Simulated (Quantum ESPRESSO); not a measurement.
# AlP, zinc blende or diamond type, strained in the (001) plane, stepped through biaxial strain in the plane, part 2 of 6

What law, if any, do the results for AlP, zinc blende or diamond type, strained in the (001) plane follow against biaxial strain in the plane?

Quantum ESPRESSO 7.5; plane-wave DFT, PBE, GBRV ultrasoft pseudopotentials.

So far. Step 2 (Variable-cell relaxation of the reference):  The last row is no step: it is a fresh SCF in the final cell with a new plane-wave basis, +0 meV from the row before.

The structure was built from a prototype and need not be the compound's stable phase.

## (3) Relaxing cell and ions, -4 %

What the set-up leaves free in this member is relaxed.

The input, m0.relax.in:

```
&control
  prefix = 'm0.relax'
  outdir = './out'
  pseudo_dir = './pseudo'
  nstep = 40
  forc_conv_thr = 0.001
  calculation = 'vc-relax'
/
&system
  ibrav = 0
  nat = 4
  ntyp = 2
  ecutwfc = 50
  ecutrho = 250
  occupations = 'fixed'
/
&electrons
  conv_thr = 1e-10
  mixing_beta = 0.6
  electron_maxstep = 120
/
&ions
/
&cell
  cell_dofree = 'z'
  press_conv_thr = 0.3
/
ATOMIC_SPECIES
  Al  26.9815  al_pbe_v1.uspp.F.UPF
  P   30.9738  p_pbe_v1.5.uspp.F.UPF
CELL_PARAMETERS angstrom
  3.73880438976000 0.00000000000000 0.00000000000000
  0.00000000000000 3.73880438976000 0.00000000000000
  0.00000000000000 0.00000000000000 5.50091421300000
ATOMIC_POSITIONS crystal
  Al  0.000000000000 0.000000000000 0.000000000000
  P   0.500000000000 0.000000000000 0.249999997900
  Al  0.500000000000 0.500000000000 0.500000000000
  P   0.000000000000 0.500000000000 0.750000002100
K_POINTS automatic
  6 6 6 0 0 0
```

Started as:

```
> OMP_NUM_THREADS=1 mpirun -n 4 pw.x -nk 4 -in m0.relax.in > m0.relax.out
```

What it wrote:

```text
[banner, memory and clock lines left out]
Program PWSCF v.7.5 starts
[citation notice left out]

[...]
Message from routine setup:
[...]
bravais-lattice index     =            0
     lattice parameter (alat)  =       7.0653  a.u.
     unit-cell volume          =     518.9159 (a.u.)^3
     number of atoms/cell      =            4
     number of atomic types    =            2
     number of electrons       =        16.00
     number of Kohn-Sham states=            8
     kinetic-energy cutoff     =      50.0000  Ry
     charge density cutoff     =     250.0000  Ry
     scf convergence threshold =      1.0E-10
     mixing beta               =       0.6000
     number of iterations used =            8  plain     mixing
     energy convergence thresh.=      1.0E-04
     force convergence thresh. =      1.0E-03
     press convergence thresh. =      3.0E-01
     Exchange-correlation=  SLA  PW   PBX  PBC
                           (   1   4   3   4   0   0   0)
     nstep                     =           40

[...]
PseudoPot. # 1 for Al read from file:
     ./pseudo/al_pbe_v1.uspp.F.UPF
     Pseudo is Ultrasoft + core correction, Zval =  3.0
     Generated by new atomic code, or converted to UPF format
     Using radial grid of  893 points,  3 beta functions with:
                l(1) =   0
                l(2) =   1
                l(3) =   2
     Q(r) pseudized with  8 coefficients,  rinner =    0.900   0.900   0.900
                                                       0.900   0.900

     PseudoPot. # 2 for P  read from file:
     ./pseudo/p_pbe_v1.5.uspp.F.UPF
     Pseudo is Ultrasoft + core correction, Zval =  5.0
     Generated by new atomic code, or converted to UPF format
     Using radial grid of  903 points,  6 beta functions with:
                l(1) =   0
                l(2) =   0
                l(3) =   1
                l(4) =   1
                l(5) =   2
                l(6) =   2
     Q(r) pseudized with  8 coefficients,  rinner =    1.300   1.300   1.300
                                                       1.300   1.300

     atomic species   valence    mass     pseudopotential
     Al                3.00    26.98150     Al( 1.00)
     P                 5.00    30.97380     P ( 1.00)

      8 Sym. Ops. (no inversion) found

[...]
number of k points=    40
[...]
Dense  grid:    34665 G-vectors     FFT dimensions: (  36,  36,  54)

     Smooth grid:    24847 G-vectors     FFT dimensions: (  32,  32,  48)

     Initial potential from superposition of free atoms

     starting charge      15.9947, renormalised to      16.0000
     Starting wfcs are   16 randomized atomic wfcs

     per-process dynamical memory:    33.4 Mb

     Self-consistent Calculation

     iteration #  1     ecut=    50.00 Ry     beta= 0.60
     Davidson diagonalization with overlap
     ethr =  1.00E-02,  avg # of iterations =  2.0

     total energy              =     -44.58465865 Ry
     estimated scf accuracy    <       0.19027523 Ry

     iteration #  2     ecut=    50.00 Ry     beta= 0.60
[...]
total energy              =     -44.62175747 Ry
     estimated scf accuracy    <       0.01433313 Ry

     iteration #  3     ecut=    50.00 Ry     beta= 0.60
[...]
total energy              =     -44.62242867 Ry
     estimated scf accuracy    <       0.00197768 Ry

     iteration #  4     ecut=    50.00 Ry     beta= 0.60
[...]
total energy              =     -44.62273790 Ry
     estimated scf accuracy    <       0.00021463 Ry

     iteration #  5     ecut=    50.00 Ry     beta= 0.60
[...]
total energy              =     -44.62280943 Ry
     estimated scf accuracy    <       0.00002804 Ry

     iteration #  6     ecut=    50.00 Ry     beta= 0.60
[...]
total energy              =     -44.62283422 Ry
     estimated scf accuracy    <       0.00000013 Ry

     iteration #  7     ecut=    50.00 Ry     beta= 0.60
[...]
total energy              =     -44.62283456 Ry
     estimated scf accuracy    <       0.00000009 Ry

     iteration #  8     ecut=    50.00 Ry     beta= 0.60
[...]
total energy              =     -44.62283458 Ry
     estimated scf accuracy    <       0.00000004 Ry

     iteration #  9     ecut=    50.00 Ry     beta= 0.60
[...]
total energy              =     -44.62283458 Ry
     estimated scf accuracy    <          5.0E-09 Ry

     iteration # 10     ecut=    50.00 Ry     beta= 0.60
[...]
End of self-consistent calculation

          k = 0.0000 0.0000 0.0000 (  3079 PWs)   bands (ev):

    -6.2934  -3.8479  -0.1419   3.5319   3.5319   5.4387   5.6472   5.6472

          k = 0.0000 0.0000 0.1133 (  3091 PWs)   bands (ev):

    -6.1886  -4.1472   0.2845   3.6272   3.6272   4.8848   5.4116   5.4116

[...]
highest occupied level (ev):     5.6472

!    total energy              =     -44.62283459 Ry
     estimated scf accuracy    <          6.0E-11 Ry

     The total energy is the sum of the following terms:
     one-electron contribution =       8.00088311 Ry
     hartree contribution      =       3.55375696 Ry
     xc contribution           =     -20.62399733 Ry
     ewald contribution        =     -35.55347733 Ry

     convergence has been achieved in  10 iterations

     Forces acting on atoms (cartesian axes, Ry/au):

     atom    1 type  1   force =     0.00000000    0.00000000    0.00000000
     atom    2 type  2   force =     0.00000000    0.00000000    0.00000028
     atom    3 type  1   force =     0.00000000    0.00000000    0.00000000
     atom    4 type  2   force =     0.00000000    0.00000000   -0.00000028

     Total force =     0.000000     Total SCF correction =     0.000009
     SCF correction compared to forces is large: reduce conv_thr to get better values

     Computing stress (Cartesian axis) and pressure

          total   stress  (Ry/bohr**3)                   (kbar)     P=       79.25
   0.00060120   0.00000000   0.00000000           88.44        0.00        0.00
   0.00000000   0.00060120   0.00000000            0.00       88.44        0.00
   0.00000000   0.00000000   0.00041377            0.00        0.00       60.87

     BFGS Geometry Optimization
     Energy error            =      2.2E-03 Ry
     Gradient error          =      2.8E-07 Ry/Bohr
     Cell gradient error     =      6.1E+01 kbar

     number of scf cycles    =   1
     number of bfgs steps    =   0

     enthalpy           new  =     -44.6228345862 Ry

     new trust radius        =       0.0471283133 bohr
     new conv_thr            =            1.0E-10 Ry

     new unit-cell volume =    524.28373 a.u.^3 (    77.69083 Ang^3 )
     density =      2.47744 g/cm^3

CELL_PARAMETERS (angstrom)
   3.738804390   0.000000000   0.000000000
   0.000000000   3.738804390   0.000000000
   0.000000000   0.000000000   5.557817623

ATOMIC_POSITIONS (crystal)
Al               0.0000000000        0.0000000000        0.0000000000
P                0.5000000000        0.0000000000        0.2500000250
Al               0.5000000000        0.5000000000        0.5000000000
P                0.0000000000        0.5000000000        0.7499999750

[...]
NEW-OLD atomic charge density approx. for the potential
     New effective cutoffs (rho, wfc):  249.76   50.00

     negative rho (up, down):  1.640E-07 0.000E+00

     per-process dynamical memory:    70.1 Mb

[...]
!    total energy              =     -44.62474102 Ry
[...]
Total force =     0.000001     Total SCF correction =     0.000001
[...]
number of bfgs steps    =   1
[...]
new trust radius        =       0.0703296484 bohr
[...]
!    total energy              =     -44.62643650 Ry
[...]
Total force =     0.000001     Total SCF correction =     0.000000
[...]
number of bfgs steps    =   2
[...]
new trust radius        =       0.0508100691 bohr
[...]
!    total energy              =     -44.62681029 Ry
[...]
Total force =     0.000001     Total SCF correction =     0.000000
[...]
number of bfgs steps    =   3
[...]
new trust radius        =       0.0012028223 bohr
[...]
!    total energy              =     -44.62681049 Ry
[...]
Total force =     0.000000     Total SCF correction =     0.000000
[...]
Self-consistent Calculation

     iteration #  1     ecut=    50.00 Ry     beta= 0.60
     Davidson diagonalization with overlap
     ethr =  1.00E-06,  avg # of iterations =  9.4

     total energy              =     -44.59351732 Ry
     estimated scf accuracy    <       0.19120026 Ry

[...]
iteration # 13     ecut=    50.00 Ry     beta= 0.60
[...]
End of self-consistent calculation

          k = 0.0000 0.0000 0.0000 (  3209 PWs)   bands (ev):

    -6.4280  -4.2042  -0.5280   3.4332   3.4332   4.9424   5.3634   5.3634

          k = 0.0000 0.0000 0.1092 (  3204 PWs)   bands (ev):

    -6.3318  -4.4709  -0.1294   3.5209   3.5209   4.3830   5.1515   5.1515

[...]
highest occupied level (ev):     5.3634

!    total energy              =     -44.62681339 Ry
     estimated scf accuracy    <          3.3E-13 Ry

     The total energy is the sum of the following terms:
     one-electron contribution =       7.40939810 Ry
     hartree contribution      =       3.64143756 Ry
     xc contribution           =     -20.53695772 Ry
     ewald contribution        =     -35.14069134 Ry

     convergence has been achieved in  13 iterations

     Forces acting on atoms (cartesian axes, Ry/au):

     atom    1 type  1   force =     0.00000000    0.00000000    0.00000000
     atom    2 type  2   force =     0.00000000    0.00000000   -0.00000030
     atom    3 type  1   force =     0.00000000    0.00000000    0.00000000
     atom    4 type  2   force =     0.00000000    0.00000000    0.00000030

     Total force =     0.000000     Total SCF correction =     0.000001
     SCF correction compared to forces is large: reduce conv_thr to get better values

     Computing stress (Cartesian axis) and pressure

          total   stress  (Ry/bohr**3)                   (kbar)     P=       38.68
   0.00039433  -0.00000000   0.00000000           58.01       -0.00        0.00
  -0.00000000   0.00039433   0.00000000           -0.00       58.01        0.00
   0.00000000   0.00000000   0.00000007            0.00        0.00        0.01

[...]
```

It took 24 s on 4 MPI ranks of Intel Xeon Platinum 8488C (Sapphire Rapids), shared host; peak memory 0.41 GiB.

Step by step:

```
step  energy less that of the first step (eV)  largest force (eV/Å)  volume (Å³)
   1                                   0.0000                0.0000        76.90
   2                                  -0.0259                0.0000        77.69
   3                                  -0.0490                0.0000        78.88
   4                                  -0.0541                0.0000        79.75
   5                                  -0.0541                0.0000        79.77
   6                                  -0.0541                0.0000        79.77
```

```
conventional cell, symmetrised  before  after  change
                         a (Å)   3.739  3.739  +0.0 %
                         b (Å)   3.739  3.739  +0.0 %
                         c (Å)   5.501  5.707  +3.7 %
              volume (Å³/atom)   19.22  19.94  +3.7 %
```

Final coordinates:

```cif
data_structure
_symmetry_space_group_name_H-M 'P 1'
_symmetry_Int_Tables_number 1
_cell_length_a 3.7388
_cell_length_b 3.7388
_cell_length_c 5.7068
_cell_angle_alpha 90.000
_cell_angle_beta 90.000
_cell_angle_gamma 90.000
_cell_volume 79.77
loop_
_atom_site_label
_atom_site_type_symbol
_atom_site_fract_x
_atom_site_fract_y
_atom_site_fract_z
_atom_site_occupancy
Al1 Al 0.00000 0.00000 0.00000 1
P2 P 0.50000 0.00000 0.25000 1
Al3 Al 0.50000 0.50000 0.50000 1
P4 P 0.00000 0.50000 0.75000 1
```

 The last row is no step: it is a fresh SCF in the final cell with a new plane-wave basis, -0 meV from the row before.

Read from the output:

| Quantity | Value |
| --- | --- |
| free energy | -607.1787 eV |
| valence top, on the run's zero | 5.363 eV |

## (4) Self-consistent run, -4 %

The self-consistent run of this member.

The input, m0.scf.in:

```
&control
  prefix = 'm0.scf'
  outdir = './out'
  pseudo_dir = './pseudo'
  calculation = 'scf'
  tprnfor = .true.
/
&system
  ibrav = 0
  nat = 4
  ntyp = 2
  ecutwfc = 40
  ecutrho = 200
  occupations = 'fixed'
  nbnd = 12
/
&electrons
  conv_thr = 1e-09
  mixing_beta = 0.6
  electron_maxstep = 120
/
ATOMIC_SPECIES
  Al  26.9815  al_pbe_v1.uspp.F.UPF
  P   30.9738  p_pbe_v1.5.uspp.F.UPF
CELL_PARAMETERS angstrom
  3.73880439000000 0.00000000000000 0.00000000000000
  0.00000000000000 3.73880439000000 0.00000000000000
  0.00000000000000 0.00000000000000 5.70678879800000
ATOMIC_POSITIONS crystal
  Al  0.000000000000 0.000000000000 0.000000000000
  P   0.500000000000 0.000000000000 0.250000072800
  Al  0.500000000000 0.500000000000 0.500000000000
  P   0.000000000000 0.500000000000 0.749999927200
K_POINTS automatic
  6 6 6 0 0 0
```

Started as:

```
> OMP_NUM_THREADS=1 mpirun -n 4 pw.x -nk 4 -in m0.scf.in > m0.scf.out
```

What it wrote:

```text
[banner, memory and clock lines left out]
Program PWSCF v.7.5 starts
[citation notice left out]

[...]
Message from routine setup:
[...]
bravais-lattice index     =            0
     lattice parameter (alat)  =       7.0653  a.u.
     unit-cell volume          =     538.3366 (a.u.)^3
     number of atoms/cell      =            4
     number of atomic types    =            2
     number of electrons       =        16.00
     number of Kohn-Sham states=           12
     kinetic-energy cutoff     =      40.0000  Ry
     charge density cutoff     =     200.0000  Ry
     scf convergence threshold =      1.0E-09
     mixing beta               =       0.6000
     number of iterations used =            8  plain     mixing
     Exchange-correlation=  SLA  PW   PBX  PBC
                           (   1   4   3   4   0   0   0)

[...]
PseudoPot. # 1 for Al read from file:
     ./pseudo/al_pbe_v1.uspp.F.UPF
     Pseudo is Ultrasoft + core correction, Zval =  3.0
     Generated by new atomic code, or converted to UPF format
     Using radial grid of  893 points,  3 beta functions with:
                l(1) =   0
                l(2) =   1
                l(3) =   2
     Q(r) pseudized with  8 coefficients,  rinner =    0.900   0.900   0.900
                                                       0.900   0.900

     PseudoPot. # 2 for P  read from file:
     ./pseudo/p_pbe_v1.5.uspp.F.UPF
     Pseudo is Ultrasoft + core correction, Zval =  5.0
     Generated by new atomic code, or converted to UPF format
     Using radial grid of  903 points,  6 beta functions with:
                l(1) =   0
                l(2) =   0
                l(3) =   1
                l(4) =   1
                l(5) =   2
                l(6) =   2
     Q(r) pseudized with  8 coefficients,  rinner =    1.300   1.300   1.300
                                                       1.300   1.300

     atomic species   valence    mass     pseudopotential
     Al                3.00    26.98150     Al( 1.00)
     P                 5.00    30.97380     P ( 1.00)

      8 Sym. Ops. (no inversion) found

[...]
number of k points=    40
[...]
Dense  grid:    25641 G-vectors     FFT dimensions: (  32,  32,  50)

     Smooth grid:    18379 G-vectors     FFT dimensions: (  30,  30,  45)

     Initial potential from superposition of free atoms

     starting charge      15.9947, renormalised to      16.0000
     Starting wfcs are   16 randomized atomic wfcs

     per-process dynamical memory:    25.6 Mb

     Self-consistent Calculation

     iteration #  1     ecut=    40.00 Ry     beta= 0.60
     Davidson diagonalization with overlap
     ethr =  1.00E-02,  avg # of iterations =  3.5

     total energy              =     -44.59114332 Ry
     estimated scf accuracy    <       0.18600539 Ry

     iteration #  2     ecut=    40.00 Ry     beta= 0.60
[...]
total energy              =     -44.62549690 Ry
     estimated scf accuracy    <       0.01508662 Ry

     iteration #  3     ecut=    40.00 Ry     beta= 0.60
[...]
total energy              =     -44.62658660 Ry
     estimated scf accuracy    <       0.00180892 Ry

     iteration #  4     ecut=    40.00 Ry     beta= 0.60
[...]
total energy              =     -44.62669920 Ry
     estimated scf accuracy    <       0.00011127 Ry

     iteration #  5     ecut=    40.00 Ry     beta= 0.60
[...]
total energy              =     -44.62676194 Ry
     estimated scf accuracy    <       0.00000937 Ry

     iteration #  6     ecut=    40.00 Ry     beta= 0.60
[...]
total energy              =     -44.62676703 Ry
     estimated scf accuracy    <       0.00000013 Ry

     iteration #  7     ecut=    40.00 Ry     beta= 0.60
[...]
total energy              =     -44.62676723 Ry
     estimated scf accuracy    <       0.00000030 Ry

     iteration #  8     ecut=    40.00 Ry     beta= 0.60
[...]
total energy              =     -44.62676731 Ry
     estimated scf accuracy    <       0.00000002 Ry

     iteration #  9     ecut=    40.00 Ry     beta= 0.60
[...]
total energy              =     -44.62676731 Ry
     estimated scf accuracy    <          2.1E-09 Ry

     iteration # 10     ecut=    40.00 Ry     beta= 0.60
[...]
End of self-consistent calculation

          k = 0.0000 0.0000 0.0000 (  2261 PWs)   bands (ev):

    -6.4280  -4.2041  -0.5279   3.4333   3.4333   4.9425   5.3635   5.3635
     7.0580   8.1325   8.6025   9.7811

          k = 0.0000 0.0000 0.1092 (  2274 PWs)   bands (ev):

    -6.3318  -4.4708  -0.1294   3.5210   3.5210   4.3831   5.1516   5.1516
     7.2135   8.2672   9.1897   9.6053

[...]
highest occupied, lowest unoccupied level (ev):     5.3635    6.6351

!    total energy              =     -44.62676731 Ry
     estimated scf accuracy    <          3.2E-10 Ry

     The total energy is the sum of the following terms:
     one-electron contribution =       7.40952516 Ry
     hartree contribution      =       3.64139301 Ry
     xc contribution           =     -20.53699414 Ry
     ewald contribution        =     -35.14069134 Ry

     convergence has been achieved in  10 iterations

     Forces acting on atoms (cartesian axes, Ry/au):

     atom    1 type  1   force =     0.00000000    0.00000000    0.00000000
     atom    2 type  2   force =     0.00000000    0.00000000   -0.00000011
     atom    3 type  1   force =     0.00000000    0.00000000    0.00000000
     atom    4 type  2   force =     0.00000000    0.00000000    0.00000011

     Total force =     0.000000     Total SCF correction =     0.000000
     SCF correction compared to forces is large: reduce conv_thr to get better values

[...]
```

The job ended after 5.2 s (4 MPI ranks; peak memory 0.34 GiB).

Numbers from this step:

- free energy: -607.1781 eV
- conduction bottom, on the run's zero: 6.635 eV
- gap by band count: 1.272 eV

(Continued in part 3 of 6.)

[Logs are printed without paths, hosts, clocks, repeated set-up lines and the standing remarks that a program may print on its own settings, such as how far it seeks lower states.]

[Hosts, paths, dates, database ids (printed as entryN), source tags and the programs' standing remarks are cut or masked in the printed files.]

[Maps of the electrostatic potential energy from the unnamed code leave out the sawtooth potential of an applied field or a dipole correction, so their vacuum need not be flat; planar profiles and work functions include it.]
